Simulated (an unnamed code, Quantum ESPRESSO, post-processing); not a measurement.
# Ir chain with one C atom in line: ballistic transmission, part 4 of 4

Aim: the zero-bias transmission with pwcond for this junction: Ir chain with one C atom in line.

Quantum ESPRESSO 7.5; plane-wave DFT, PBE, GBRV ultrasoft pseudopotentials; cross-check by the unnamed code with PAW datasets.

So far. Step 3 (The open system): The run is unpolarised; a magnetic state was not tried, may lie lower and would change T. Step 3 (The open system): At no point does T exceed the number of channels. That doesn't clear the run: at some energies its lead has fewer channels than the second code's.

## Step 5: The same in the unnamed code

A second code with its own PAW datasets, on the same atoms.

Level of this step: plane-wave DFT, PBE, unnamed-code PAW (unnamed code).

File input.yaml:

```yaml
crystal:
  lattice:
    - [7.5, 0.0, 0.0]
    - [0.0, 7.5, 0.0]
    - [0.0, 0.0, 33.417]
  atoms:
    - { symbol: Ir, position: [0.5, 0.5, 0.0] }
    - { symbol: Ir, position: [0.5, 0.5, 0.0688272436] }
    - { symbol: Ir, position: [0.5, 0.5, 0.1376544872] }
    - { symbol: Ir, position: [0.5, 0.5, 0.2064817309] }
    - { symbol: Ir, position: [0.5, 0.5, 0.2753089745] }
    - { symbol: Ir, position: [0.5, 0.5, 0.3441362181] }
    - { symbol: Ir, position: [0.5, 0.5, 0.4129634617] }
    - { symbol: C, position: [0.5, 0.5, 0.4655863782] }
    - { symbol: Ir, position: [0.5, 0.5, 0.5182092947] }
    - { symbol: Ir, position: [0.5, 0.5, 0.5870365383] }
    - { symbol: Ir, position: [0.5, 0.5, 0.6558637819] }
    - { symbol: Ir, position: [0.5, 0.5, 0.7246910255] }
    - { symbol: Ir, position: [0.5, 0.5, 0.7935182691] }
    - { symbol: Ir, position: [0.5, 0.5, 0.8623455128] }
    - { symbol: Ir, position: [0.5, 0.5, 0.9311727564] }
kpoints:
  mp_grid: { grid: [1, 1, 4] }
hamiltonian:
  xc: pbe
scf:
  occupations: { method: fermi_dirac, width: 0.1 }
  convergence: { dr2_threshold: 1.0e-08 }
output:
  transmission:
    leads: [[0, 1]]
    e_range: [-2.0, 2.0]
    de: 0.05
    kmesh: [1, 1]
    reduced_basis: true
  write_potential: true
  write_density: true
  volumetric_format: npy
```

Run with:

```sh
$ dft run input.yaml --threads 4 --pin off --max-ram 8192MiB --backend cpu --events-out ev --progress --plain --runs-dir out
```

Numbers of over 12 decimals in the logs are rounded to 6 here.

Output:

```text
Engine: dft, aarch64-unknown-linux-gnu
Pseudopotentials: kind: paw
Pseudopotential: Ir, paw, valence charge 17, recommended cutoff 420 eV (normal), Ir.paw
Pseudopotential: C, paw, valence charge 4, recommended cutoff 420 eV (normal), C.paw
Functional definition: PBE
  parameter kappa = 0.804
  parameter beta = 0.066725
  exchange = pbe_x(kappa = kappa, mu = beta*pi^2/3)
  correlation = pbe_c(beta = beta)
Crystal: 15 atoms, lattice volume = 1879.706 Å³
Basis set: ecut = 420 eV, 36799 PW (Γ)
Bands: 146, of which v1, the nominal top of the filled ones, is band 121 counted from 1 (120 counted from 0)
Symmetry: 16 space group operations
Space group: P4/mmm (ITA 123), of the structure as read, at distance tolerance 1.2e-4 Å
k-points: 3 of 4
Non-local potential: Ir, projectors of the file, l = 0: 3, l = 1: 2, l = 2: 2, l = 3: 1
Non-local potential: C, projectors of the file, l = 0: 2, l = 1: 2, l = 2: 1
PAW form: soft (Blöchl's): semilocal exchange-correlation on the pseudo side does not see the compensation charge
PAW one-centre angular grid: Ir, 590 points (default); XC on 64 Gauss nodes
PAW one-centre angular grid: C, 110 points (default); XC on 64 Gauss nodes
Initial density: superposition of atomic densities (neutral atoms: chi_scale 0, normalization atom), corrected by the library's trained network
Initial wavefunctions: pseudopotential atomic-orbital guess
Functional: x = pbe(κ = 0.804, μ = 0.219515), c = pbe(β = 0.066725)
SCF iter   1: F=—  HF=-167290.079455 eV  |F-HF|=—  |Δ(HF+E_count)|=         —  Δρ=1.03e-2  dr2=4.37e0  ethr=1.77e-3  ⟨swp⟩=6.3  Hψ=1679  notcnv=0
preconditioner: auto → LDOS  [metal: Δε(μ)=0.050 eV  Ē_g=3.821 eV  σ=0.100 eV  W_gap=0.12  n_scr=248 (ndim 8)  ℏωp=9.8 eV  f_vac=0.679  D(μ)=47.27/eV (n_scr^D=330)  β→1.0]
SCF iter   2: F=—  HF=-167290.225492 eV  |F-HF|=—  |Δ(HF+E_count)|=   1.46e-1  Δρ=4.61e-3  dr2=5.88e-1  ethr=1.77e-3  ⟨swp⟩=2.0  Hψ=771  notcnv=0  defer=3
SCF iter   3: F=—  HF=-167290.158423 eV  |F-HF|=—  |Δ(HF+E_count)|=   6.71e-2  Δρ=2.71e-3  dr2=3.32e-1  ethr=2.43e-4  ⟨swp⟩=2.7  Hψ=821  notcnv=0  defer=3
SCF iter   4: F=—  HF=-167290.099930 eV  |F-HF|=—  |Δ(HF+E_count)|=   5.85e-2  Δρ=1.10e-3  dr2=4.50e-2  ethr=1.37e-4  ⟨swp⟩=2.0  Hψ=518  notcnv=0  defer=3
SCF iter   5: F=—  HF=-167290.092357 eV  |F-HF|=—  |Δ(HF+E_count)|=   7.57e-3  Δρ=3.24e-4  dr2=4.71e-3  ethr=1.86e-5  ⟨swp⟩=2.0  Hψ=583  notcnv=0  defer=3
SCF iter   6: F=—  HF=-167290.092106 eV  |F-HF|=—  |Δ(HF+E_count)|=   2.52e-4  Δρ=1.42e-4  dr2=9.08e-4  ethr=1.95e-6  ⟨swp⟩=2.0  Hψ=567  notcnv=0  defer=3
SCF iter   7: F=—  HF=-167290.092092 eV  |F-HF|=—  |Δ(HF+E_count)|=   1.31e-5  Δρ=6.90e-5  dr2=2.22e-4  ethr=3.75e-7  ⟨swp⟩=1.3  Hψ=471  notcnv=0  defer=3
SCF iter   8: F=—  HF=-167290.092073 eV  |F-HF|=—  |Δ(HF+E_count)|=   1.93e-5  Δρ=3.33e-5  dr2=4.29e-5  ethr=9.16e-8  ⟨swp⟩=1.3  Hψ=449  notcnv=0  defer=3
SCF iter   9: F=—  HF=-167290.092046 eV  |F-HF|=—  |Δ(HF+E_count)|=   2.67e-5  Δρ=1.04e-5  dr2=4.55e-6  ethr=1.77e-8  ⟨swp⟩=1.7  Hψ=561  notcnv=0  defer=3
SCF iter  10: F=—  HF=-167290.089644 eV  |F-HF|=—  |Δ(HF+E_count)|=   2.40e-3  Δρ=4.28e-6  dr2=7.68e-7  ethr=1.88e-9  ⟨swp⟩=2.0  Hψ=636  notcnv=0  defer=3
SCF iter  11: F=—  HF=-167290.089644 eV  |F-HF|=—  |Δ(HF+E_count)|=   5.68e-8  Δρ=1.85e-6  dr2=8.41e-8  ethr=3.17e-10  ⟨swp⟩=2.0  Hψ=683  notcnv=0  defer=3
SCF iter  12: F=-167290.089644 eV  HF=-167290.089644 eV  |F-HF|=2.94e-9  |Δ(HF+E_count)|=   1.12e-8  Δρ=4.48e-7  dr2=7.14e-9  ethr=4.13e-12  ⟨swp⟩=8.3  Hψ=1479  notcnv=0
SCF 1 converged in 12 iterations: F = -167290.089644 eV  dr2 = 7.14e-9
  greatest PAW one-centre occupation: 1.001 electrons in one spin orbital (limit 2), on the Ir atom at site 8 (counted from 0), in its partial waves of l = 1
transmission: 42 of 252 steps passed
transmission: 84 of 252 steps passed
[...]
transmission: 252 of 252 steps passed
WARN: The output density's exchange-correlation potential varies sharply where the density is thin. Do not read a vacuum level from v_tot or v_xc, or from such a field of the output density. On a cell that repeats whose density bears no net charge and no dipole along the vacuum's axis use v_es (v_loc + v_h of the components); under efield.dipole_correction with no amplitude use v_es + v_field, which holds any externa [...]
SCF converged after 12 iterations
Free energy (F): -167290.089644 eV
Harris-Foulkes:  -167290.089644 eV  (|F-HF|=2.94e-9)
Internal energy: -167288.574366 eV  (E = F + TS)
E sigma→0 (E₀):  -167289.332005 eV
Entropy (-TS):   -1.515278 eV (-101.019 meV/atom)
Fermi energy:    -2.508081 eV
--- Per-component energies (eV) ---
  E_band       = -7499.423020
  E_kinetic    = 8761.696307
  E_local      = -66253.878847  (includes V_loc(G=0)·N_el)
  E_nonlocal   = 1100.917546
  E_hartree    = 28169.324480
  E_xc         = -3735.834429
  E_vxc        = -4170.889216  (∫ρ·V_xc dr)
  E_paw        = -129241.905349  (= ΣΔE_a)
  E_vpaw       = -3275.922299  (= ΣTr[D̂ρ^β])
  E_aug_tail   = 0.000939  (compensation charges beyond the density's cutoff)
  E_ewald      = -6088.895012
  E_smearing   = -1.515278  (= −TS)
  E_closure    = 0.000000  (closes the sum)
  Σ components = -167290.089644   (vs F -167290.089644, Δ=0.00e0)
--- Band table (eV) ---
  k-point 0: bands = [... 117 lower, -2.6973, -2.6953, -2.5773, -2.5761, -2.5203, -2.5191, -2.4683, -2.4674, ... 21 higher]
  k-point 1: bands = [... 117 lower, -2.5870, -2.5856, -2.5287, -2.5287, -2.5142, -2.5131, -2.4699, -2.4690, ... 21 higher]
  k-point 2: bands = [... 117 lower, -2.5971, -2.5956, -2.5296, -2.5087, -2.5077, -2.4717, -2.4708, -2.2574, ... 21 higher]
--- Transmission ---
  basis      : 497 plane waves across, 42 finite elements along
  points     : 1, standing for a mesh of 1 x 1
  energies   : 81 from -2.000000 to 2.000000 eV about the Fermi level, 0.050000 eV apart; the leads are filled to 0.000000 eV, and channels, transmission and decay are at 0.000000 eV
  crystal 0  : Ir1, at the sites [0, 1], period 2.3000 Å, over 32.20 Å; its Hamiltonian steps by up to 10.4 meV
    offset         : up to 0.0000 Å between an atom of the period and one for which it stands
    channels       : 6.000000e0 a spin
    conductance    : none, the energies end too early or step too widely for 300 K: set another output.transmission.e_range or a lower de, or, where they end at an eighth of basis.ecutwfc, a higher one
  junction   : crystal 0 to crystal 0, -0.45 to 30.67 Å
    transmission   : 3.034130e0 a spin
    error estimate : 1.064305e-3 a spin from the reduction of the transverse basis, at the most 1.101180e-3 at -1.350000 eV
    conductance    : none, the energies end too early or step too widely for 300 K: set another output.transmission.e_range or a lower de, or, where they end at an eighth of basis.ecutwfc, a higher one
```

The job ended after 62 s (4 threads of Arm Neoverse V1, shared host; peak memory 3.6 GiB; 3.9 min of CPU time).

This step gave:

- free energy: -167290.0896 eV
- energy at zero smearing: -167289.3320 eV
- smearing term TS: 1.515 eV
- Fermi energy: -2.508 eV
- symmetry operations: 16
- transmission at the Fermi level, one spin: 3.034
- step of the lead's Hamiltonian over a period: 10.4 meV

Per spin. Transmission against energy, zero at the Fermi level:

energy (eV), transmission and a bar from the least value:
```
    -2.00       2.63 #######################
    -1.90       2.69 #######################
    -1.80       2.72 ########################
    -1.70       2.76 ########################
    -1.55       2.79 #########################
    -1.45       2.79 #########################
    -1.35       2.80 #########################
    -1.25       2.82 #########################
    -1.15       2.84 ##########################
    -1.05       2.86 ##########################
    -0.90       2.89 ##########################
    -0.80       2.91 ###########################
    -0.70       2.93 ###########################
    -0.60       2.94 ###########################
    -0.50       2.96 ###########################
    -0.40       2.98 ############################
    -0.25       3.03 ############################
    -0.15       3.10 #############################
    -0.10       3.14 ##############################
    -0.05       3.13 ##############################
     0.00       3.03 ############################
     0.05       2.88 ##########################
     0.15       2.87 ##########################
     0.25       2.85 ##########################
     0.40       2.82 #########################
     0.50       2.79 #########################
     0.60       2.76 ########################
     0.70       2.73 ########################
     0.80       2.69 #######################
     0.90       2.64 #######################
     1.05       2.53 #####################
     1.15       2.43 ####################
     1.25       2.33 ##################
     1.35       2.23 #################
     1.45       2.12 ###############
     1.55       2.00 #############
     1.70       1.80 ##########
     1.80       1.62 ########
     1.90       1.40 #####
     2.00       1.08
```

Per spin. Table of open channels by energy, zero at the Fermi level:

```tsv
energy (eV)	open channels
-2.00	4
-1.85	4
-1.70	4
-1.60	4
-1.45	5
-1.30	6
-1.15	6
-1.05	6
-0.90	6
-0.75	6
-0.60	6
-0.50	6
-0.35	6
-0.20	6
-0.05	6
0.00	6
0.05	4
0.20	4
0.35	4
0.50	4
0.60	4
0.75	4
0.90	4
1.05	3
1.15	3
1.30	3
1.45	3
1.60	3
1.70	3
1.85	3
2.00	3
```

The unnamed code finds T = 3.03 against pwcond's 3.29.

## Step 6: All levels side by side

All levels:

```tsv
step	T at the Fermi level (per spin)	conductance (G0)	r.m.s. T(E) from the first	CPU time of the step (s)	peak memory (GiB)
unnamed code	3.034	-	0	232.8	3.619
pwcond	3.29	3.29	0.09277	-	-
pwcond, changed setting	3.291	3.291	0.07645	-	-
```

Per spin. Transmission against energy, zero at the Fermi level:

```tsv
energy (eV)	unnamed code	pwcond	pwcond, changed setting
-2.00	2.63	2.21	2.39
-1.90	2.69	2.66	2.66
-1.80	2.72	2.70	2.70
-1.70	2.76	2.73	2.73
-1.60	2.78	2.76	2.76
-1.50	2.79	2.77	2.78
-1.40	2.80	2.79	2.79
-1.20	2.83	2.81	2.81
-1.10	2.85	2.84	2.84
-1.00	2.87	2.87	2.87
-0.90	2.89	2.89	2.89
-0.80	2.91	2.91	2.91
-0.70	2.93	2.92	2.92
-0.60	2.94	2.94	2.94
-0.50	2.96	2.94	2.94
-0.40	2.98	2.97	2.97
-0.30	3.01	2.99	2.99
-0.20	3.06	3.05	3.04
-0.10	3.14	3.27	3.27
0.00	3.03	3.29	3.29
0.10	2.87	2.87	2.87
0.20	2.86	2.86	2.86
0.30	2.84	2.84	2.84
0.40	2.82	2.82	2.82
0.50	2.79	2.79	2.79
0.60	2.76	2.75	2.75
0.70	2.73	2.71	2.71
0.80	2.69	2.66	2.66
0.90	2.64	2.60	2.60
1.00	2.58	2.56	2.56
1.10	2.48	2.46	2.46
1.20	2.38	2.36	2.35
1.40	2.17	2.13	2.13
1.50	2.06	2.00	2.00
1.60	1.94	1.86	1.86
1.70	1.80	1.70	1.70
1.80	1.62	1.50	1.49
1.90	1.40	1.25	1.24
2.00	1.08	0.930	0.926
```

## Step 7: The arithmetic

G = 3.29 × 77.48 µS = 255 µS a cell, a resistance of 3.92 kΩ.

## Step 8: What came out

```yaml
conductance_from_t_at_the_fermi_level_a_cell: 3.29 G₀
lead_channels_per_spin: 6.00
the_same_conductance_by_dft: 3.03 G₀
```

**Reading.** The junction conducts 3.29 G₀ a cell at the Fermi level (PBE, GBRV ultrasoft). At the Fermi level the junction passes 55 % of what the leads offer. At the Fermi level pwcond and the unnamed code differ by 8.4 %. Over -2 to 2 eV, T lies between 0.93 and 3.3 per spin. A band edge of the second code's lead lies within 0.06 eV of the Fermi level, so the channel count there hangs on small shifts and on temperature. pwcond's lead, cut out of the junction cell, has fewer channels than the unnamed code's near -2 eV, so its T is in doubt there. The geometry is as built, not relaxed, and the leads are short. The chain ran without spin polarisation; chains of d metals can be magnetic. Spin-orbit coupling is left out; depending on the atoms that carry the levels of interest, it can split and shift them by tenths of an eV to an eV or more.

[Logs are printed without paths, hosts, clocks, repeated set-up lines and the standing remarks that a program may print on its own settings, such as how far it seeks lower states.]

[Hosts, paths, dates, database ids (printed as entryN), source tags and the programs' standing remarks are cut or masked in the printed files.]

[Maps of the electrostatic potential energy from the unnamed code leave out the sawtooth potential of an applied field or a dipole correction, so their vacuum need not be flat; planar profiles and work functions include it.]
